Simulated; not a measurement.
## Ag-Au-Ag stack of (111) layers: electron–phonon coupling and resistivity

The plan: relax Ag-Au-Ag stack of (111) layers, check its phonons, and, if the lattice is stable, compute its Eliashberg function and ρ(T).

Main program and level: unnamed code; DFT PBE, scalar-relativistic, plane waves, PAW; PAW set soft_1.

Most raw output is cut from this account.

## (1) The structure

The cell holds 3 atoms: 2 Ag and 1 Au. Its edges and angles: a = 2.885 Å, b = 2.885 Å, c = 15.711 Å, α = 90.0°, β = 90.0°, γ = 120.0°. Vacuum lies along c.

## (2) Relaxing cell and atoms

Lattice constant and positions set the bands and the force constants, so the cell is relaxed first.

The input, input.yaml:

```yaml
crystal:
  lattice:
    - [2.885, 0.0, 0.0]
    - [-1.4425, 2.49848, 0.0]
    - [0.0, 0.0, 15.71118]
  atoms:
    - { symbol: Ag, position: [0.0, 0.0, 0.35006923] }
    - { symbol: Au, position: [0.33333333, 0.66666667, 0.5] }
    - { symbol: Ag, position: [0.66666667, 0.33333333, 0.64993077] }
  periodic: [true, true, false]
kpoints:
  mp_grid: { grid: [12, 12, 1] }
hamiltonian:
  xc: pbe
  pseudopotentials: { kind: paw, paw: { folder: soft_1 } }
scf:
  occupations: { method: gaussian, width: 0.1 }
output:
  forces: true
  stress: true
  eigenvalues: true
  write_density: true
  write_potential: true
  elf: true
  volumetric_format: npy
relax:
  adjacent_minimum: "off"
  f_tol: 0.005
  max_steps: 80
  cell: { stress_2d_tol: 0.02 }
```

The run is started by

```console
$ dft run input.yaml --threads 8 --pin off --max-ram 20480MiB --backend cpu --events-out ev --progress --plain --runs-dir out
```

Wall time 14 s (8 threads of Arm Neoverse V1, shared host); peak memory 0.81 GiB; 1.7 min of CPU time.

Step by step:

| step | energy less that of the first step (eV) | largest force component (eV/Å) | volume (Å³) |
| --- | --- | --- | --- |
| 1 | 0.0000 | 0.3414 | 239.47 |
| 2 | -0.0267 | 0.1043 | 241.48 |
| 3 | -0.0462 | 0.0141 | 237.61 |
| 4 | -0.0518 | 0.0075 | 233.39 |
| 5 | -0.0519 | 0.0006 | 233.80 |
| 6* | -0.0512 | 0.0006 | 233.80 |

Relaxation steps marked * repeat the geometry before them on a plane-wave basis chosen anew for their cell, so energy and pressure can jump there.

Forces are held to the 12 operations that the run works with; a distortion that breaks them can't arise in this run.

| cell as run | before | after | change |
| --- | --- | --- | --- |
| a (Å) | 2.885 | 2.851 | -1.2 % |
| b (Å) | 2.885 | 2.851 | -1.2 % |

The atoms that moved most (Å, along periodic axes as changes of fractional coordinates times the final cell, across vacuum about the mean position):

| atom | dx | dy | dz | length |
| --- | --- | --- | --- | --- |
| Ag3 | 0.000 | 0.000 | 0.179 | 0.179 |
| Ag1 | 0.000 | 0.000 | -0.179 | 0.179 |

The relaxed structure:

```xyz
3
Lattice="2.8506 0.0000 0.0000 -1.4253 2.4687 0.0000 0.0000 0.0000 33.2224" Properties=species:S:1:pos:R:3
Ag    0.0000    0.0000    5.3208
Au    0.0000    1.6458    7.8556
Ag    1.4253    0.8229   10.3904
```

Numbers from this step:

```yaml
metallic_on_mesh: yes
gap_on_the_k_mesh: 0 eV
```

Electrostatic potential energy in the ca plane at fractional y = 0.000, with atoms of Ag within 0.2 Å of it. With pseudopotentials it is smooth inside the atoms' cores, unlike the true potential.

Ten even steps from '0' (-30 eV) to '9' (0 eV), each cell a mean:
```
99999999999830220489888899998899999999999999
99999999999861001688777889987789999999999999
99999999999986446888633688863468999999999999
99999999999998888987400478841148999999999999
99999999999998778887511578852258999999999999
99999999999974114788755789876678999999999999
99999999999840000588888899988889999999999999
99999999999820550389988999998899999999999999
```
Columns run along c (16.0 Å, from fractional 0.00 to 0.48 of the cell; values clipped at the 3rd and 97th percentile), rows up along a (2.9 Å). Atoms in or near the plane, at fractional coordinates: Ag at (0.16, 0.00).

Valence density in the ca plane at fractional y = 0.000, with atoms of Ag within 0.2 Å of it. It is the smooth field of the valence electrons, not physical close to the nuclei.

Ten steps, logarithmic in the rise over the least value, from '0' (0 e/Å³) to '9' (18 e/Å³), each cell a mean:
```
00000000000147997311111110011110000000000000
00000000000125665211222211112211000000000000
00000000000012332111344311123321000000000000
00000000000001111112344321134431000000000000
00000000000011221112344321134431000000000000
00000000000023553211233211122221000000000000
00000000000136886311122110111110000000000000
00000000000148997411111110011110000000000000
```
Columns run along c (16.0 Å, from fractional 0.00 to 0.48 of the cell), rows up along a (2.9 Å). Atoms in or near the plane, at fractional coordinates: Ag at (0.16, 0.00).

ELF in the ca plane at fractional y = 0.000, with atoms of Ag within 0.2 Å of it. It is the smooth field of the valence electrons, not physical close to the nuclei.

Ten even steps from '0' (0.00) to '9' (0.75), each cell a mean:
```
00000000011246886322222211122222210000000000
00000000011234664212333321122222210000000000
00000000011222332223444422223332211000000000
00000000001222222223455432234432211000000000
00000000011222222223455432234432211000000000
00000000011223443212344321123322211000000000
00000000011235775322233221122222210000000000
00000000011246996422222211122222210000000000
```
Columns run along c (16.0 Å, from fractional 0.00 to 0.48 of the cell), rows up along a (2.9 Å). Atoms in or near the plane, at fractional coordinates: Ag at (0.16, 0.00).

The relaxation ends with a largest force component of 5.9e-4 eV/Å.

## (3) Tight relaxation

Phonons are second derivatives about the minimum, so the remaining forces must be small: the thresholds are tightened.

input.yaml, the sections that differ from step 2:

```yaml
crystal:
  lattice:
    - [2.8506410579, 0.0, 0.0]
    - [-1.4253205289, 2.4687275732, 0.0]
    - [0.0, 0.0, 33.22235726]
  atoms:
    - { symbol: Ag, position: [0.0, 0.0, 0.160157571] }
    - { symbol: Au, position: [0.3333333333, 0.6666666667, 0.2364549252] }
    - { symbol: Ag, position: [0.6666666667, 0.3333333333, 0.3127522794] }
  periodic: [true, true, false]
scf:
  occupations: { method: methfessel_paxton, width: 0.2 }
relax:
  adjacent_minimum: "off"
  f_tol: 0.001
  max_steps: 60
  cell: { stress_2d_tol: 0.002 }
# kpoints, hamiltonian, output: as in step 2
```

The job ended after 10 s (8 threads; peak memory 0.81 GiB; 75 s of CPU time).

Little changed from the start: no atom moved by 0.005 Å and no cell edge by 0.1 %.

ELF in the ca plane at fractional y = 0.000, with atoms of Ag within 0.2 Å of it. It is the smooth field of the valence electrons, not physical close to the nuclei.

Ten even steps from '0' (0.00) to '9' (0.75), each cell a mean:
```
00000000011246886322222211122222210000000000
00000000011235664212333321122222210000000000
00000000011222332223444422223332211000000000
00000000001222222223455432234432211000000000
00000000011222222223455432234432211000000000
00000000011224443212344321123322211000000000
00000000011245775322233221122222210000000000
00000000011246996422222211122222210000000000
```
Columns run along c (16.0 Å, from fractional 0.00 to 0.48 of the cell), rows up along a (2.9 Å). Atoms in or near the plane, at fractional coordinates: Ag at (0.16, 0.00).

Electrostatic potential energy in the ca plane at fractional y = 0.000, with atoms of Ag within 0.2 Å of it. With pseudopotentials it is smooth inside the atoms' cores, unlike the true potential.

Ten even steps from '0' (-30 eV) to '9' (0 eV), each cell a mean:
```
99999999999830220489888899998899999999999999
99999999999861001688777889987789999999999999
99999999999986446888633688863468999999999999
99999999999998888987400478851148999999999999
99999999999998778887511578852258999999999999
99999999999974114788755789876678999999999999
99999999999840000588888899988889999999999999
99999999999820550389988999998899999999999999
```
Columns run along c (16.0 Å, from fractional 0.00 to 0.48 of the cell; values clipped at the 3rd and 97th percentile), rows up along a (2.9 Å). Atoms in or near the plane, at fractional coordinates: Ag at (0.16, 0.00).

Valence density in the ca plane at fractional y = 0.000, with atoms of Ag within 0.2 Å of it. It is the smooth field of the valence electrons, not physical close to the nuclei.

Ten steps, logarithmic in the rise over the least value, from '0' (0 e/Å³) to '9' (18 e/Å³), each cell a mean:
```
00000000000147997311111110011110000000000000
00000000000125675211222211112211000000000000
00000000000012332111344311123321000000000000
00000000000001111112344321134431000000000000
00000000000011221112344321134431000000000000
00000000000023553211233211122221000000000000
00000000000136886311122110111110000000000000
00000000000148997411111110011110000000000000
```
Columns run along c (16.0 Å, from fractional 0.00 to 0.48 of the cell), rows up along a (2.9 Å). Atoms in or near the plane, at fractional coordinates: Ag at (0.16, 0.00).

## (4) Phonons by linear response: q 2×2×1, k 6×6×1

Before any scattering is computed, the phonons show whether the structure is a minimum.

The input, input.yaml:

```yaml
crystal:
  lattice:
    - [2.8502390027, 0.0, 0.0]
    - [-1.4251195013, 2.4683793832, 0.0]
    - [0.0, 0.0, 33.22235726]
  atoms:
    - { symbol: Ag, position: [0.0, 0.0, 0.1601186725] }
    - { symbol: Au, position: [0.3333333333, 0.6666666667, 0.2364549252] }
    - { symbol: Ag, position: [0.6666666667, 0.3333333333, 0.3127911779] }
  periodic: [true, true, false]
kpoints:
  mp_grid: { grid: [6, 6, 1] }
hamiltonian:
  xc: pbe
  pseudopotentials: { kind: paw, paw: { folder: soft_1 } }
scf:
  occupations: { method: methfessel_paxton, width: 0.2 }
output:
  eigenvalues: true
phonons:
  method: dfpt
  qmesh: [2, 2, 1]
  temperatures: { t_max: 1000, t_step: 50 }
  qpath:
    path:
      - [0.0, 0.0, 0.0]
      - [0.5, 0.0, 0.0]
      - [0.33333333, 0.33333333, 0.0]
      - [0.0, 0.0, 0.0]
    npoints: 10
```

Wall time 32 s (8 threads); peak memory 1.2 GiB; 3.8 min of CPU time.

This step gave:

```yaml
zero_point_energy: 0.04711 eV/cell
share_of_imaginary_modes_in_the_plain_interpolation_between_solved_wavevectors: 0.0076
highest_frequency_solved_or_plainly_interpolated: 164.9 cm⁻¹
```

Solved on the 2×2×1 mesh alone; all other wavevectors are interpolated. The phonon branches at the labelled points (cm⁻¹):

| point | branch 1 | branch 2 | branch 3 | branch 4 | branch 5 | branch 6 | branch 7 | branch 8 | branch 9 |
| --- | --- | --- | --- | --- | --- | --- | --- | --- | --- |
| Γ | 0 | 0 | 0 | 20 | 22 | 22 | 38 | 38 | 98 |
| halfway | 18 | 38 | 40 | 67 | 68 | 84 | 107 | 115 | 119 |
| M | 42 | 48 | 50 | 65 | 92 | 92 | 147 | 161 | 165 |
| halfway | 43 | 48 | 61 | 80 | 110 | 112 | 139 | 155 | 159 |
| K | 50 | 51 | 51 | 117 | 117 | 138 | 140 | 140 | 142 |
| halfway | 20 | 41 | 55 | 78 | 81 | 84 | 113 | 124 | 126 |
| Γ | 0 | 0 | 0 | 20 | 22 | 22 | 38 | 38 | 98 |

Among the solved wavevectors the lowest mode, translations apart, is 20.4 cm⁻¹, so these are real on this k mesh.

## (5) Electron–phonon run: q 3×3×1, k 9×9×1, scattering 18×18×1

Phonons, couplings and the Boltzmann equation in one run.

Edit input.yaml of step 4 so:

```diff
@@ -11,3 +11,3 @@
 kpoints:
-  mp_grid: { grid: [6, 6, 1] }
+  mp_grid: { grid: [9, 9, 1] }
 hamiltonian:
@@ -21,3 +21,3 @@
   method: dfpt
-  qmesh: [2, 2, 1]
+  qmesh: [3, 3, 1]
   temperatures: { t_max: 1000, t_step: 50 }
@@ -30 +30,4 @@
     npoints: 10
+  electrical_resistivity:
+    mesh: [18, 18, 1]
+    temperatures: [20.0, 50.0, 77.0, 100.0, 150.0, 200.0, 300.0, 400.0, 600.0, 800.0]
```

Run time: 2.4 min. Hardware: 8 threads; peak memory 2.8 GiB.

This step gave:

* zero point energy: 0.04880 eV/cell
* share of imaginary modes in the plain interpolation between solved wavevectors: 0
* highest frequency, solved or plainly interpolated: 164.3 cm⁻¹
* cell height: 33.22 Å
* sheet resistance 300K: 28.77 Ω/square, mean in the plane
* resistivity at 300 K: 9.558 μΩ cm, mean of the axes, of the whole cell with its vacuum
* coupling constant λ: 0.2482
* density of states at the Fermi level: 0.4651 states/eV a spin and cell
* log mean phonon energy ħω_log: 5.396 meV
* transport coupling constant λ_tr: 0.1589, 0.1589, 0 (xx, yy, zz)
* Drude plasma energy: 4.295, 4.295, 0 eV (xx, yy, zz), of the whole cell with its vacuum
* second-moment phonon energy ħω₂: 8.879 meV, from the broadened α²F curve

The self-energy step met imaginary modes, so this run fell back to plain Fourier phonons and is not comparable with runs that kept it. Some states were left unconverged by the eigensolver. By its own test the run is not converged in the mesh. λ = 0.248 and 28.8 Ω per square at 300 K.

## (6) Electron–phonon run: q 3×3×1, k 12×12×1, scattering 18×18×1

The next rung changes the k mesh of the density and its response.

Edit input.yaml of step 5 so:

```diff
@@ -11,3 +11,3 @@
 kpoints:
-  mp_grid: { grid: [9, 9, 1] }
+  mp_grid: { grid: [12, 12, 1] }
 hamiltonian:
```

The mesh is denser.

It took 3.5 min on 8 threads; peak memory 2.8 GiB.

This step gave:

* zero point energy: 0.04961 eV/cell
* highest frequency, solved or plainly interpolated: 165.5 cm⁻¹
* sheet resistance 300K: 27.15 Ω/square, mean in the plane
* resistivity at 300 K: 9.021 μΩ cm, mean of the axes, of the whole cell with its vacuum
* coupling constant λ: 0.2287
* density of states at the Fermi level: 0.4555 states/eV a spin and cell
* log mean phonon energy ħω_log: 6.253 meV
* transport coupling constant λ_tr: 0.1463, 0.1463, 0 (xx, yy, zz)
* Drude plasma energy: 4.261, 4.261, 0 eV (xx, yy, zz), of the whole cell with its vacuum
* second-moment phonon energy ħω₂: 9.47 meV, from the broadened α²F curve

The self-energy step met imaginary modes, so this run fell back to plain Fourier phonons and is not comparable with runs that kept it. Some states were left unconverged by the eigensolver. By its own test the run is not converged in the mesh. λ = 0.229 and 27.1 Ω per square at 300 K, against 0.248 and 28.8 in the run with q 3×3×1, k 9×9×1, scattering 18×18×1 (-7.9 % and -5.6 %). N(E_F) moves by -2.1 % and the coupling-weighted phonon energy by +6.7 %; λ goes as N/ω², which would give -13.9 % if the matrix elements stayed.

## (7) Resistivity: cutoff 550 eV

The cutoff alone departs from the run on q 3×3×1, k 9×9×1, scattering 18×18×1.

Edit input.yaml of step 6 so:

```diff
@@ -11,3 +11,3 @@
 kpoints:
-  mp_grid: { grid: [12, 12, 1] }
+  mp_grid: { grid: [9, 9, 1] }
 hamiltonian:
@@ -19,2 +19,4 @@
   eigenvalues: true
+basis:
+  ecutwfc: 550.0
 phonons:
```

A higher cutoff as a rule lowers the total energy; the question is whether the property still moves.

It took 3.5 min on 8 threads; peak memory 3.7 GiB; 26 min of CPU time.

Numbers from this step:

| Quantity | Value |
| --- | --- |
| zero point energy | 0.04872 eV/cell |
| highest frequency, solved or plainly interpolated | 163.9 cm⁻¹ |
| sheet resistance 300K | 28.82 Ω/square, mean in the plane |
| resistivity at 300 K | 9.576 μΩ cm, mean of the axes, of the whole cell with its vacuum |
| coupling constant λ | 0.2484 |
| density of states at the Fermi level | 0.4652 states/eV a spin and cell |
| log mean phonon energy ħω_log | 5.405 meV |
| transport coupling constant λ_tr | 0.1592, 0.1592, 0 (xx, yy, zz) |
| Drude plasma energy | 4.295, 4.295, 0 eV (xx, yy, zz), of the whole cell with its vacuum |
| second-moment phonon energy ħω₂ | 8.878 meV, from the broadened α²F curve |

Some points of the scattering mesh along the symmetry lines, up to three branches each (those of largest λ), at most 39 rows; the frequencies are those of the scattering step, which can differ from the solved and plainly interpolated ones; single rows converge slowly. Mode couplings:

| q1 | q2 | q3 | branch | ħω (meV) | λ_q | half width (meV) |
| --- | --- | --- | --- | --- | --- | --- |
| 0.3333 | 0 | 0 | 1 | 3.94 | 0.0435 | 9.85e-4 |
| 0.3333 | 0 | 0 | 2 | 6.62 | 0.0424 | 0.00272 |
| 0.3333 | 0 | 0 | 4 | 8.43 | 0.0268 | 0.00279 |
| 0.3889 | 0.2222 | 0 | 2 | 6.17 | 0.0219 | 0.00122 |
| 0.3889 | 0.2222 | 0 | 4 | 12.52 | 0.0353 | 0.00809 |
| 0.3889 | 0.2222 | 0 | 5 | 14.24 | 0.024 | 0.00713 |
| 0.2778 | 0.2778 | 0 | 3 | 7.38 | 0.0249 | 0.00198 |
| 0.2778 | 0.2778 | 0 | 4 | 12.85 | 0.0343 | 0.00828 |
| 0.2778 | 0.2778 | 0 | 8 | 17.91 | 0.0219 | 0.0103 |
| 0.1111 | 0.1111 | 0 | 1 | 2.42 | 0.229 | 0.00196 |
| 0.1111 | 0.1111 | 0 | 3 | 6.88 | 0.083 | 0.00574 |
| 0.1111 | 0.1111 | 0 | 6 | 9.19 | 0.0551 | 0.0068 |

The self-energy step met imaginary modes, so this run fell back to plain Fourier phonons and is not comparable with runs that kept it. Some states were left unconverged by the eigensolver. By its own test the run is not converged in the mesh. λ = 0.248 and 28.8 Ω per square at 300 K, against 0.248 and 28.8 in the run with q 3×3×1, k 9×9×1, scattering 18×18×1 (+0.1 % and +0.2 %).

## (8) Resistivity: q 6×6×1, k 18×18×1, scattering 24×24×1

The next rung changes the q mesh, which sets the reach of the force constants and couplings; the k mesh of the density and its response; the scattering mesh, which samples the Fermi surface.

Edit input.yaml of step 7 so:

```diff
@@ -11,3 +11,3 @@
 kpoints:
-  mp_grid: { grid: [9, 9, 1] }
+  mp_grid: { grid: [18, 18, 1] }
 hamiltonian:
@@ -19,7 +19,5 @@
   eigenvalues: true
-basis:
-  ecutwfc: 550.0
 phonons:
   method: dfpt
-  qmesh: [3, 3, 1]
+  qmesh: [6, 6, 1]
   temperatures: { t_max: 1000, t_step: 50 }
@@ -33,3 +31,3 @@
   electrical_resistivity:
-    mesh: [18, 18, 1]
+    mesh: [24, 24, 1]
     temperatures: [20.0, 50.0, 77.0, 100.0, 150.0, 200.0, 300.0, 400.0, 600.0, 800.0]
```

It took 25 min on 8 threads; peak memory 4.8 GiB; 3.2 h of CPU time.

Numbers from this step:

- zero point energy: 0.04916 eV/cell
- highest frequency, solved or plainly interpolated: 164.5 cm⁻¹
- sheet resistance 300K: 28.84 Ω/square, mean in the plane
- resistivity at 300 K: 9.581 μΩ cm, mean of the axes, of the whole cell with its vacuum
- coupling constant λ: 0.2856
- density of states at the Fermi level: 0.4603 states/eV a spin and cell
- log mean phonon energy ħω_log: 4.06 meV
- transport coupling constant λ_tr: 0.1607, 0.1607, 0 (xx, yy, zz)
- Drude plasma energy: 4.256, 4.256, 0 eV (xx, yy, zz), of the whole cell with its vacuum
- second-moment phonon energy ħω₂: 8.322 meV, from the broadened α²F curve

(Part 1 of 2 ends here.)

[Logs are printed without paths, hosts, clocks, repeated set-up lines and the standing remarks that a program may print on its own settings, such as how far it seeks lower states.]

[Hosts, paths, dates, database ids (printed as entryN), source tags and the programs' standing remarks are cut or masked in the printed files.]
